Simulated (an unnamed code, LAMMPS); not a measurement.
# Glassy 57SiO2-27Al2O3-16BaO (mol %) (149 atoms): a short ab initio trajectory, part 2 of 2

Aim: follow glassy 57SiO2-27Al2O3-16BaO (mol %) (149 atoms) for a short time with forces from DFT, then look at structure and electrons in the last frame.

unnamed code; Kohn-Sham DFT, PBE, PAW (set soft_2), plane waves.

The cell: 25 Si, 24 Al, 7 Ba and 93 O. The quench rate of 25 K/ps is orders of magnitude faster than experiment. The network of bonds at the start is that of the classical potential that made the cell. The Brillouin zone is sampled at Γ only, in a cell whose shortest periodic width is 13 Å. Spin–orbit coupling is left out.

So far. Step 3 (Dynamics started at 300 K): Mean square displacement from the first frame to the last: Si 0.035 Å², Al 0.033 Å², Ba 0.026 Å², O 0.059 Å².

### 3. Dynamics started at 300 K (continued)

Mean square displacement against time lag:

```tsv
time lag (fs)	Al (Å²)	Ba (Å²)	O (Å²)	Si (Å²)
1.0	3.3e-5	5.5e-6	6.9e-5	3.8e-5
2.0	1.3e-4	2.2e-5	2.8e-4	1.5e-4
4.0	5.3e-4	8.8e-5	0.00109	6.0e-4
5.0	8.2e-4	1.4e-4	0.00170	9.3e-4
7.0	0.00158	2.7e-4	0.00326	0.00177
8.0	0.00204	3.5e-4	0.00420	0.00227
10.0	0.00309	5.5e-4	0.00636	0.00340
11.0	0.00367	6.7e-4	0.00756	0.00402
13.0	0.00493	9.3e-4	0.0101	0.00531
14.0	0.00558	0.00108	0.0115	0.00597
16.0	0.00694	0.00141	0.0142	0.00732
17.0	0.00762	0.00159	0.0157	0.00799
19.0	0.00898	0.00198	0.0185	0.00930
21.0	0.0103	0.00242	0.0212	0.0105
22.0	0.0109	0.00265	0.0225	0.0111
24.0	0.0121	0.00315	0.0251	0.0123
25.0	0.0127	0.00341	0.0264	0.0128
27.0	0.0138	0.00397	0.0287	0.0138
28.0	0.0142	0.00427	0.0299	0.0143
30.0	0.0151	0.00488	0.0320	0.0152
31.0	0.0156	0.00521	0.0330	0.0156
33.0	0.0163	0.00588	0.0350	0.0164
34.0	0.0167	0.00623	0.0359	0.0167
36.0	0.0173	0.00696	0.0377	0.0175
38.0	0.0178	0.00772	0.0393	0.0182
```

Over the second half of 75 fs the temperature averages 422 K with swings of 23 K r.m.s. The conserved energy stays within 0.14 meV/atom, peak to peak. From first frame to last O has the largest mean square displacement, 0.059 Å² at the end; the farthest move is 0.62 Å. The mean temperature of 422 K lies well off the 300 K of the input, so the thermostat hasn't yet brought the run to equilibrium. The run spans 0.07 ps, too short for its means to be equilibrium values.

### 4. Distances and neighbours late in the run

The g(r) is a mean over the second half; what follows it is taken at the last frame.

Density 2.73 g/cm³, 15.49 Å³ an atom.

Mean of 14 frames. Pair distribution functions g(r), in bins of 0.2 Å:

```tsv
r (Å)	total	O-O	O-Si	O-Al	O-Ba	Si-Si	Si-Al
1.50	0.54	0.00	2.58	0.00	0.00	0.00	0.00
1.70	3.89	0.00	11.90	6.94	0.00	0.00	0.00
1.90	1.04	0.00	0.12	5.07	0.00	0.00	0.00
2.10	0.06	0.00	0.00	0.32	0.00	0.00	0.00
2.30	0.00	0.00	0.00	0.00	0.00	0.00	0.00
2.50	0.60	1.36	0.00	0.00	1.06	0.00	0.00
2.70	1.66	3.73	0.00	0.14	2.33	0.00	0.04
2.90	1.23	2.30	0.04	0.12	2.47	0.73	1.96
3.10	1.16	1.25	0.21	0.56	1.35	4.09	4.41
3.30	0.94	0.62	0.66	0.93	1.25	1.81	2.77
3.50	0.87	0.57	1.02	1.16	0.84	0.00	0.44
3.70	0.90	0.61	1.48	1.04	0.50	0.00	0.12
3.90	0.96	0.66	1.35	1.25	0.66	0.75	0.66
4.10	1.15	0.58	2.00	1.84	0.37	0.86	0.68
4.30	1.25	0.74	1.71	1.98	1.17	0.71	1.12
4.50	1.04	0.91	1.24	1.23	0.74	1.22	1.00
4.70	0.92	1.06	0.74	0.78	1.29	0.99	1.17
4.90	0.96	1.29	0.62	0.65	1.24	0.86	1.02
5.10	1.08	1.52	0.63	0.63	1.60	0.85	1.11
5.30	1.02	1.34	0.60	0.71	1.29	0.99	1.41
5.50	1.04	1.22	0.88	0.79	0.71	1.44	1.48
5.70	0.97	0.97	0.97	0.93	0.71	1.43	1.17
5.90	0.92	0.80	0.99	1.10	0.57	1.44	0.94
6.10	0.93	0.78	1.14	1.19	0.55	0.64	0.62
6.30	0.88	0.71	1.17	1.10	0.74	0.67	0.58
6.50	1.01	0.85	1.28	1.14	1.02	0.62	0.75
```

Bonds by pair of elements; cutoffs follow the first minimum of g(r), held within bounds set by covalent radii, and pairs that aren't listed don't count as bonded:

```tsv
pair A-B	cutoff (Å)	bonds	mean length (Å)	spread (Å)	shortest (Å)	B about A	A about B
O-Si	2.16	100	1.65	0.057	1.53	1.07	4
O-Al	2.38	97	1.79	0.088	1.64	1.04	4.04
O-Ba	3.68	59	3.02	0.301	2.44	0.634	8.43
```

The cutoff for O-Ba falls short of the minimum of g(r), so counts run low and odd coordinations can be artefacts.

How many atoms have how many bonded neighbours:

```tsv
element	mean	2	3	4	5	8	9
Al	4.04	0	0	23	1	0	0
Ba	8.43	0	0	0	0	4	3
O	2.75	31	54	8	0	0	0
Si	4	0	0	25	0	0	0
```

Bond angles, per cent of each kind in bins of 5°:

```tsv
angle (°)	O-Si-O	O-Al-O	Al-O-Si	Ba-O-Si
75–80	0.0	0.7	0.0	1.7
80–85	0.0	2.0	0.0	3.5
85–90	0.0	4.0	0.0	13.8
90–95	2.0	5.4	0.0	6.9
95–100	4.7	11.5	0.0	20.7
100–105	20.7	14.2	1.6	15.5
105–110	29.3	11.5	3.2	13.8
110–115	24.7	16.9	1.6	12.1
115–120	12.0	20.3	9.7	0.0
120–125	6.0	6.8	14.5	1.7
125–130	0.7	3.4	11.3	5.2
130–135	0.0	1.4	12.9	0.0
135–140	0.0	0.7	8.1	1.7
140–145	0.0	0.0	6.5	0.0
145–150	0.0	0.0	6.5	3.5
150–155	0.0	0.7	9.7	0.0
155–160	0.0	0.0	8.1	0.0
160–165	0.0	0.7	3.2	0.0
165–170	0.0	0.0	3.2	0.0
```

Bond angles (no mean is given where the spread exceeds 20°):

```tsv
angle	count	mean (°)	spread (°)
O-Si-O	150	109	6.7
O-Al-O	148	109	12.7
Al-O-Si	62	136	15.6
Ba-O-Si	58	103	14.7
```

Oxygen atoms by the number of network formers (Si, P, Ge, B, Al, As, Ga) bound to them:

```tsv
network formers bound to O	O atoms	per cent
0	0	0
1	3	3.2
2	76	81.7
3	14	15.1
```

Network units: each former by its oxygen neighbours and how many of them bridge to another former:

```tsv
former	O neighbours	bridging O	atoms
Si	4	3	2
Si	4	4	23
Al	4	3	1
Al	4	4	22
Al	5	5	1
```

Bond length by coordination (bonds to H left out):

```tsv
element	coordination	atoms	mean bond length (Å)
Al	4	23	1.78
Al	5	1	1.93
Ba	8	4	2.98
Ba	9	3	3.07
O	2	31	1.65
O	3	54	2.10
O	4	8	2.30
```

Rings of the network by King's shortest-path rule, up to 12 atoms, one path for each pair of neighbours; H, halogens, alkali and alkaline-earth atoms are left out, and the last column divides by all other atoms, bonded or not:

```tsv
ring size (atoms)	rings	per network atom
4	4	0.028
6	6	0.042
8	24	0.169
10	30	0.211
12	39	0.275
```

First main peaks of g(r), for some of the pairs, lie near 2.7 Å (O-O), 1.6 Å (O-Si), 1.8 Å (O-Al), 2.8 Å (O-Ba), 3.1 Å (Si-Si) and 3.2 Å (Si-Al). The O-Si-O angle averages 109° with a spread of 7°. 82 % of the oxygens bridge two formers (Si and Al) and 3 % are non-bridging; 15 % join three. The commonest Si unit has 4 oxygens, 4 of them shared with other formers (23 of 25 atoms). Rings of 12 atoms are the most common (38 % of those counted); sizes run from 4 to 12, where the search stops.

### 5. Single point at the last frame

The last frame is solved again with fuller output, to read the electronic structure of a thermally displaced geometry.

File input.yaml:

```yaml
crystal:
  lattice:
    - [13.2156, 0.0, 0.0]
    - [0.0, 13.2156, 0.0]
    - [0.0, 0.0, 13.2156]
  atoms:
    - { symbol: Si, position: [0.35879, 0.55737, 0.70367] }
    - { symbol: Si, position: [0.63275, 0.47496, 0.04353] }
    - { symbol: Si, position: [0.80825, 0.34486, 0.00026] }
    - { symbol: Si, position: [0.18502, 0.72192, 0.01955] }
    - { symbol: Si, position: [0.47666, 0.35301, 0.76359] }
    - { symbol: Si, position: [0.66344, 0.69662, 0.77852] }
    - { symbol: Si, position: [0.21254, 0.12144, 0.33526] }
    - { symbol: Si, position: [0.9479, 0.79043, 0.36238] }
    - { symbol: Si, position: [0.68012, 0.58646, 0.57051] }
    - { symbol: Si, position: [0.29518, 0.53904, 0.92176] }
    - { symbol: Si, position: [0.95383, 0.75956, 0.71613] }
    - { symbol: Si, position: [0.31581, 0.24546, 0.61415] }
    - { symbol: Si, position: [0.85146, 0.72369, 0.15138] }
    - { symbol: Si, position: [0.61513, 0.67156, 0.16908] }
    - { symbol: Si, position: [0.27911, 0.87494, 0.85695] }
    - { symbol: Si, position: [0.79787, 0.05845, 0.06856] }
    - { symbol: Si, position: [0.65998, 0.17069, 0.91632] }
    - { symbol: Si, position: [0.16478, 0.82321, 0.64972] }
    - { symbol: Si, position: [0.55673, 0.85253, 0.52929] }
    - { symbol: Si, position: [0.2028, 0.10745, 0.9027] }
    - { symbol: Si, position: [0.86959, 0.25054, 0.19203] }
    - { symbol: Si, position: [0.05837, 0.12991, 0.71312] }
    - { symbol: Si, position: [0.31638, 0.25691, 0.18493] }
    - { symbol: Si, position: [0.01025, 0.9966, 0.27607] }
    - { symbol: Si, position: [0.67373, 0.05792, 0.53821] }
    - { symbol: Al, position: [0.66182, 0.22066, 0.6911] }
    - { symbol: Al, position: [0.01979, 0.42736, 0.90131] }
    - { symbol: Al, position: [0.9722, 0.79797, 0.95194] }
    - { symbol: Al, position: [0.90213, 0.27191, 0.61727] }
    - { symbol: Al, position: [0.98834, 0.58034, 0.04209] }
    - { symbol: Al, position: [0.27249, 0.32604, 0.39012] }
    - { symbol: Al, position: [0.51016, 0.6416, 0.95716] }
    [... 111 atom lines left out ...]
    - { symbol: O, position: [0.86647, 0.79171, 0.04931] }
    - { symbol: O, position: [0.01091, 0.92225, 0.93606] }
    - { symbol: O, position: [0.85637, 0.81901, 0.6512] }
    - { symbol: O, position: [0.14511, 0.1194, 0.79517] }
    - { symbol: O, position: [0.96623, 0.06761, 0.75932] }
    - { symbol: O, position: [0.05726, 0.53322, 0.53563] }
kpoints:
  mp_grid: { grid: [1, 1, 1] }
hamiltonian:
  xc: pbe
scf:
  occupations: { method: fixed }
output:
  forces: true
  stress: true
  populations: intrinsic
  dos:
    method: { smearing: { sigma: 0.1 } }
    de: 0.1
    projected: { site_lists: { Al: [Al], Ba: [Ba], O: [O], Si: [Si] } }
  eigenvalues: true
  write_density: true
  write_potential: true
  volumetric_format: npy
```

Command:

```
dft run input.yaml --threads 4 --pin off --max-ram 8192MiB --backend cpu --events-out ev --progress --plain --runs-dir out
```

Numbers of over 12 decimals in the logs are rounded to 6 here.

Output:

```text
[...]
Crystal: 149 atoms, lattice volume = 2308.132 Å³
Basis set: ecut = 420 eV, 45025 PW (Γ), exchange–correlation on 180×180×180 points (8 copies of the dense FFT grid, shifted against one another)
Bands: 549, of which v1, the nominal top of the filled ones, is band 400 counted from 1 (399 counted from 0)
Symmetry: 1 space group operations
[...]
k-points: 1
[...]
SCF iter   1: F=—  HF=-123397.256304 eV  |F-HF|=—  |Δ(HF+E_count)|=         —  Δρ=2.08e-3  dr2=1.46e-1  ethr=1.77e-3  ⟨swp⟩=5.0  Hψ=2118  notcnv=0  defer=147
[...]
SCF iter  10: F=-123397.261204 eV  HF=-123397.261204 eV  |F-HF|=2.84e-8  |Δ(HF+E_count)|=   9.09e-9  Δρ=1.37e-6  dr2=4.78e-8  ethr=1.25e-11  ⟨swp⟩=27.0  Hψ=6210  notcnv=0
SCF 1 converged in 10 iterations: F = -123397.261204 eV  dr2 = 4.78e-8
[...]
WARN: The input density's exchange-correlation potential varies sharply where the density is thin. Do not read a vacuum level from v_tot or v_xc, or from such a field of the output density. On a cell that repeats whose density bears no net charge and no dipole along the vacuum's axis use v_es (v_loc + v_h of the components); [...]
SCF converged after 10 iterations
Free energy (F): -123397.261204 eV
[...]
Internal energy: -123397.261204 eV  (E = F + TS)
E sigma→0 (E₀):  -123397.261204 eV
Fermi energy:    2.899136 eV
[...]
--- Forces (eV/Å), atoms counted from 1 ---
  atom   1  Si     2.48591308    -0.72025267    -3.18089204
  atom   2  Si    -0.24178593     0.10923680     1.60054558
  atom   3  Si     0.26009022    -0.29865925    -1.72323245
  atom   4  Si     2.41950840    -0.59382332    -0.21701824
  atom   5  Si     1.15917179    -0.34616431    -1.72334126
  atom   6  Si    -1.07306864     2.57517191     2.72924033
  atom   7  Si    -1.60807524    -1.23077718    -0.05489170
  atom   8  Si    -0.50739947     2.08353953     0.86827600
  atom   9  Si    -0.15302632     0.20634355    -1.86357378
  atom  10  Si    -0.26478750     1.45785786    -1.44343544
  atom  11  Si    -0.99448805    -1.19554707    -0.98342301
  atom  12  Si    -0.45242291    -0.32405796     0.06629573
  atom  13  Si    -1.38039746     0.50450281    -1.51053167
  atom  14  Si    -1.87742343    -1.01648216    -1.03674988
[...]
atom 148  O     -1.13941333    -0.88699231     1.10725591
  atom 149  O      0.30390116    -0.53102180    -0.25559643
  max |Σ_I F_I| component: 1.35e-4 eV/Å
--- Stress (GPa, compression-positive) ---
        1.436083      -0.335942       1.077881
       -0.335947       0.394113       0.922973
        1.077880       0.922973      -1.833045
  P = ⅓ Tr σ = -0.0010 GPa (-0.010 kbar)
--- Band table (eV) ---
[...]
--- intrinsic populations: 149 sites ---
  site symbol       q [e]
     0     Si      2.2619
     1     Si      2.2699
     2     Si      2.2682
[...]
148      O      7.0472
  spilling = 0.000000 (of n_electrons = 800.000000)
```

It took 71 s on 4 threads of Arm Neoverse V2, shared host; peak memory 3.4 GiB.

The program notes that the exchange-correlation potential is rough where the density is thin.

Read from the output:

| Item | Value |
| --- | --- |
| free energy | -123397.2612 eV |
| free energy per atom | -828.1695 eV/atom |
| SCF cycles | 10 |
| pressure | -0.00095 GPa |
| r.m.s. force component | 0.9814 eV/Å |
| longest force | 4.507 eV/Å |
| Fermi energy | 2.899 eV |
| gap (highest filled to lowest empty level) | 3.774 eV |

Length of the force by element:

```tsv
element	coordination	atoms	mean length of the force (eV/Å)	spread	least	most
Al	all	24	1.72	0.676	0.787	3.31
Ba	all	7	0.529	0.164	0.280	0.815
O	all	93	1.32	0.712	0.130	4.51
Si	all	25	2.21	0.804	0.560	4.10
```

Intrinsic-atomic-orbital charges by element:

```tsv
element	coordination	atoms	mean charge (e)	spread	least	most
Al	all	24	1.33	0.0466	1.20	1.41
Ba	all	7	1.92	0.0219	1.90	1.95
O	all	93	-0.943	0.0715	-1.31	-0.84
Si	all	25	1.70	0.0303	1.63	1.74
```

Density of states as counts of states in windows of 1 eV (from the Fermi level), total and the larger projections:

```tsv
from (eV)	to (eV)	total	O p	Si p
-10	-9	4.6	1.5	0.1
-9	-8	16.0	10.7	0.8
-8	-7	15.4	10.6	0.8
-7	-6	30.1	22.1	2.3
-6	-5	52.5	40.2	5.5
-5	-4	62.4	49.5	5.7
-4	-3	75.5	63.8	3.2
-3	-2	105.5	95.2	2.4
-2	-1	121.8	114.5	1.5
-1	0	74.7	71.2	0.6
0	1	2.1	2.0	0.0
1	3	0.0	0.0	0.0
3	4	2.0	0.0	0.0
4	5	5.9	0.5	0.2
```

With fixed occupations the program's Fermi level is the highest filled level; weight inside the gap is the broadening of levels at its edges.

Between -26 and -10 eV lie 234 more states.

The levels nearest the highest filled one (over half full), pooled over k-points and spins:

```tsv
level less the highest filled one (eV)	occupation
-0.262	2
-0.247	2
-0.154	2
-0.0924	2
-0.0789	2
0	2
3.77	0
4.71	0
4.81	0
4.93	0
5.04	0
5.13	0
```

Electrostatic potential energy in the ac plane at fractional y = 0.058, with atoms of Si and Al and Ba and O within 0.2 Å of it. With pseudopotentials it is smooth inside the atoms' cores, unlike the true potential.

Ten even steps from '0' (-38 eV) to '9' (10 eV), each cell a mean:
```
7777313788999999999999996102788830158
8899875446899999999999998768999886678
8999875236799998888899999999999865567
8999987777899876446789999999999865567
8999989999998741001478999999999988644
3888899999998730000378999999999999400
6777899999999852112578999999999999743
8878899999999987667889999999999999999
9986688778899999889999998888999999999
9962365555789999999999864457899999999
9998765775689999999999720005899999999
9999976556799999999999720016899999999
9999998754799999999999875555799999999
9999999500399999999999999853589999999
9999998733699999999999999998899886579
8899887657899999999999999999999950028
6673116667899999999999999988999984357
5662016888999999999999999999999999986
7888789999999999999999999999999999988
9999999999999999999999999999999999999
9999999999999999999999999998766789999
7778999999999999999999999985100378998
5557768999999999999999999975000166787
5555102799999999999999997313433620047
```
Columns run along a (13.2 Å; values clipped at the 3rd and 97th percentile), rows up along c (13.2 Å). Atoms in or near the plane, at fractional coordinates: Si at (0.80, 0.07), Si at (0.67, 0.54), Al at (0.21, 0.56), Ba at (0.45, 0.77), O at (0.92, 0.34), O at (0.14, 0.00), O at (0.12, 0.28), O at (0.70, 0.98), O at (0.91, 0.00), O at (0.97, 0.76).

Valence density in the ac plane at fractional y = 0.058, with atoms of Si and Al and Ba and O within 0.2 Å of it. It is the smooth field of the valence electrons, not physical close to the nuclei.

Ten steps, logarithmic in the rise over the least value, from '0' (0.0 e/Å³) to '9' (6.0 e/Å³), each cell a mean:
```
2235887532100000000000136998533479974
1123455444321000000000124665321245542
1111233455542111111100011221111122222
2112334445542234554311111111112222333
5323454333322356666531122211111123677
8533443211111366456631122110000124799
6432222100111356666521011111100013688
3334321111232223443210001223221001233
2356653223444311110001112345431000001
1468864223443210000011233455431000000
1245543112222100000012332234321000000
0012222333321000000123433344321000000
0000013577631000000123333567642100000
0000014799852000000011122478753222221
1111123678641000000000001345532357763
3234554444321000000000000122212479985
3468986432211000000000000011011358875
3468996422222100000000000000000123443
3345653211221100000000000000111111122
3221111000110000000000000001223211112
3221000000000000000000000012344321112
2222221100000000000000000123333332222
2234665310000000000000012455422456543
2246998631000000000000136887544589974
```
Columns run along a (13.2 Å), rows up along c (13.2 Å). Atoms in or near the plane, at fractional coordinates: Si at (0.80, 0.07), Si at (0.67, 0.54), Al at (0.21, 0.56), Ba at (0.45, 0.77), O at (0.92, 0.34), O at (0.14, 0.00), O at (0.12, 0.28), O at (0.70, 0.98), O at (0.91, 0.00), O at (0.97, 0.76).

Mean intrinsic-atomic-orbital charges: Al +1.33, Ba +1.92, O -0.94, Si +1.70 e.

Local excerpt of 9 atoms (numbers count through the whole input) about Ba50, one of the 7 Ba atoms; x, y, z are measured from there.

```tsv
atom	x	y	z	distance (Å)	bonds	intrinsic-atomic-orbital charge (e)	Fx	Fy	Fz (eV/Å)
Ba50	0.00	0.00	0.00	0.00	8	1.90	0.41	0.01	0.19
O138	0.64	0.36	-2.52	2.63	3	-1.19	-0.03	0.95	0.12
O105	1.81	-1.29	1.61	2.74	3	-0.99	-0.27	-0.36	-0.09
O100	0.29	2.25	1.66	2.81	3	-0.99	0.10	-0.67	-0.14
O112	-1.81	0.73	2.32	3.03	3	-0.92	0.86	-1.49	0.92
O61	2.65	1.60	0.38	3.12	3	-0.94	-0.13	0.54	-0.77
O129	2.33	-1.99	-0.79	3.17	3	-0.90	0.29	-0.15	0.45
O104	0.07	-2.54	-1.99	3.23	4	-0.93	1.03	-0.09	0.58
O84	-0.62	-1.67	2.79	3.31	3	-0.95	-2.02	1.83	0.52
```

The column of bonds counts only the pairs O-Si within 2.16 Å, O-Al within 2.38 Å, O-Ba within 3.68 Å; other neighbours, such as metal atoms beside each other in a compound, aren't counted, and periodic images can show an atom twice.

### 6. Summary of results

```
mean temperature, second half                                : 422.1 K
temperature swing, second half                               : 22.56 K
slope of the conserved energy against time, by least squares : -0.0728 meV/atom/ps
free energy per atom                                         : -828.1695 eV/atom
pressure                                                     : -0.00095 GPa
r.m.s. force component                                       : 0.9814 eV/Å
gap (highest filled to lowest empty level)             : 3.774 eV
wall time of the 2 DFT runs                                  : 28 min
```

**Reading.** Over the second half of 75 fs the temperature averages 422 K with swings of 23 K r.m.s. The conserved energy stays within 0.14 meV/atom, peak to peak. The mean temperature of 422 K lies well off the 300 K of the input, so the thermostat hasn't yet brought the run to equilibrium. The run spans 0.07 ps, too short for its means to be equilibrium values. 82 % of the oxygens bridge two formers (Si and Al) and 3 % are non-bridging; 15 % join three. The highest filled and lowest empty levels differ by 3.77 eV (at Γ alone); a semilocal functional tends to put such gaps too low. In a disordered cell it changes from sample to sample, and tail or defect levels can set it.

**Limits.** The stress is far from hydrostatic: its diagonal is 1.4, 0.4, -1.8 GPa, compression counted positive. The pressure of a single frame lacks the kinetic term, about 0.38 GPa here.

[Logs are printed without paths, hosts, clocks, repeated set-up lines and the standing remarks that a program may print on its own settings, such as how far it seeks lower states.]

[Hosts, paths, dates, database ids (printed as entryN), source tags and the programs' standing remarks are cut or masked in the printed files.]
